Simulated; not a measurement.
# Random alloy of the zinc-blende GaP-GaAs line, x = 0.25 (64 atoms): relaxation and levels of theory

Which bonds does the relaxation leave, and how do the Kohn-Sham gap, forces and pressure change with k-mesh and functional?

Calculated with an electronic-structure code: Kohn-Sham DFT, PBE, PAW (set soft_2), plane waves; cutoff 420 eV, Γ point, fermi-dirac smearing of 0.025 eV.

**The cell**

The cell holds 64 atoms: 32 Ga, 24 P and 8 As. Cell: a = 11.140 Å, b = 11.140 Å, c = 11.140 Å, α = 90.0°, β = 90.0°, γ = 90.0°. It derives from GaP (zinc-blende GaP-GaAs) and GaAs, repeated 2×2×2. Zinc-blende GaP-GaAs: 64 atoms, 8 of 32 P sites given to As at random, cell and internal coordinates interpolated linearly between the end members (Vegard's rule); not relaxed, displaced by a Gaussian of 0.02 Å. Lattice constants are starting values near those of PBE.

Cell and atoms were relaxed with PBE. The walk converged after 4 steps by the program's count, with a largest force component of 0.00266 eV/Å; it began at an r.m.s. force component of 0.34 eV/Å. The edges went from 11.140, 11.140, 11.140 to 11.143, 11.143, 11.143 Å, and the volume from 21.601 to 21.619 Å³ an atom (+0.1 %).

The input of the reference single point:

```yaml
crystal:
  lattice:
    - [11.14338, -8.0e-05, -0.00014]
    - [-8.0e-05, 11.1431, -0.00021]
    - [-0.00014, -0.00021, 11.14255]
  atoms:
    - { symbol: Ga, position: [0.99659, 0.00448, 0.00372] }
    - { symbol: P, position: [0.12512, 0.12745, 0.12506] }
    - { symbol: Ga, position: [0.00013, 0.25022, 0.24983] }
    - { symbol: P, position: [0.12612, 0.37404, 0.37283] }
    [... 58 atom lines left out ...]
    - { symbol: Ga, position: [0.74883, 0.75655, 0.49936] }
    - { symbol: P, position: [0.87285, 0.87752, 0.6252] }
kpoints:
  mp_grid: { grid: [1, 1, 1] }
hamiltonian:
  xc: pbe
scf:
  occupations: { method: fermi_dirac, width: 0.025 }
output:
  forces: true
  stress: true
  populations: true
  dos:
    method: { smearing: { sigma: 0.08 } }
    de: 0.05
    projected: { site_lists: { As: [As], Ga: [Ga], P: [P] } }
  eigenvalues: true
  write_density: true
  write_potential: true
  volumetric_format: npy
```

**Bonds after relaxation**

Bonds by pair of elements; cutoffs follow the first minimum of g(r), held within bounds set by covalent radii, and pairs that aren't listed don't count as bonded:

| pair A-B | cutoff (Å) | bonds | mean length (Å) | spread (Å) | shortest (Å) | B about A | A about B |
| --- | --- | --- | --- | --- | --- | --- | --- |
| Ga-P | 2.83 | 96 | 2.40 | 0.007 | 2.38 | 3 | 4 |
| Ga-As | 2.88 | 32 | 2.46 | 0.006 | 2.45 | 1 | 4 |

How many atoms have how many bonded neighbours:

| element | mean | 4 |
| --- | --- | --- |
| As | 4 | 8 |
| Ga | 4 | 32 |
| P | 4 | 24 |

**Levels of theory**

Single points at the relaxed geometry:

| functional | k-mesh | Kohn-Sham gap (eV) | pressure (GPa) | r.m.s. force component (eV/Å) | SCF cycles | time |
| --- | --- | --- | --- | --- | --- | --- |
| PBE | 1×1×1 | 1.138 | 0.00 | 0.001 | 9 | 24 s |
| PBE | 2×2×2 | 1.152 | -0.30 | 0.010 | 8 | 3.7 min |
| HSE06 | 1×1×1 | 2.100 | -1.93 | 0.013 | 24 | 6.7 min |
| r2SCAN | 1×1×1 | 1.633 | -2.50 | 0.015 | 9 | 60 s |
| PBEsol | 1×1×1 | 1.060 | -2.86 | 0.007 | 8 | 23 s |

The gap is that between the highest filled and lowest empty Kohn-Sham level on the run's k-points. Cutoffs: 420 eV for PBE, HSE06 and PBEsol; 500 eV for r2SCAN. Times come from shared hosts and are rough.

**Findings**

The Kohn-Sham gap is 1.14 eV with PBE on the 1×1×1 mesh and 1.15 eV on 2×2×2. On the 1×1×1 mesh HSE06 changes the gap by +0.96 eV against PBE. Carrying that shift over to the 2×2×2 mesh gives 1.15 + 0.96 = 2.11 eV, an estimate that takes the shift to be alike at all k-points. On the reference's mesh the gap changes with r2SCAN by +0.49 eV and PBEsol by -0.08 eV. Against the reference the pressure changes with HSE06 by -1.9 GPa, r2SCAN by -2.5 GPa and PBEsol by -2.9 GPa; a negative change means a smaller volume than PBE would take. The denser mesh moves the energy by -79.5 meV/atom and the pressure by -0.30 GPa, so the reference mesh, on which the relaxation ran, isn't converged.

Limits: All single points share the geometry relaxed with PBE. One random arrangement of the atoms on their sites. In some runs the program notes that it cut back its work space to fit the memory limit, the exchange threshold is loose for the stress and the SCF threshold is loose for the stress. Spin–orbit coupling is left out; it splits the top valence bands of compounds with Ge, As, Se, Sb or Te and narrows their gaps.

Wall times in the study that this comes from, which may hold more runs than are used here (Ga4AsP3, 64 atoms), all on 4 threads of Arm Neoverse V1, shared host:

| run | level | k-mesh | cutoff | wall time |
| --- | --- | --- | --- | --- |
| SCF | PBE | 1×1×1 | 420 eV | 15 s |
| cell relaxation | PBE | 1×1×1 | 420 eV | 68 s |
| SCF and DOS | PBE | 1×1×1 | 420 eV | 24 s |
| SCF and DOS | PBE | 2×2×2 | 420 eV | 3.7 min |
| SCF and DOS | HSE06 | 1×1×1 | 420 eV | 6.7 min |
| SCF and DOS | r2SCAN | 1×1×1 | 500 eV | 60 s |
| SCF and DOS | PBEsol | 1×1×1 | 420 eV | 23 s |

[Logs are printed without paths, hosts, clocks, repeated set-up lines and the standing remarks that a program may print on its own settings, such as how far it seeks lower states.]

[Hosts, paths, dates, database ids (printed as entryN), source tags and the programs' standing remarks are cut or masked in the printed files.]
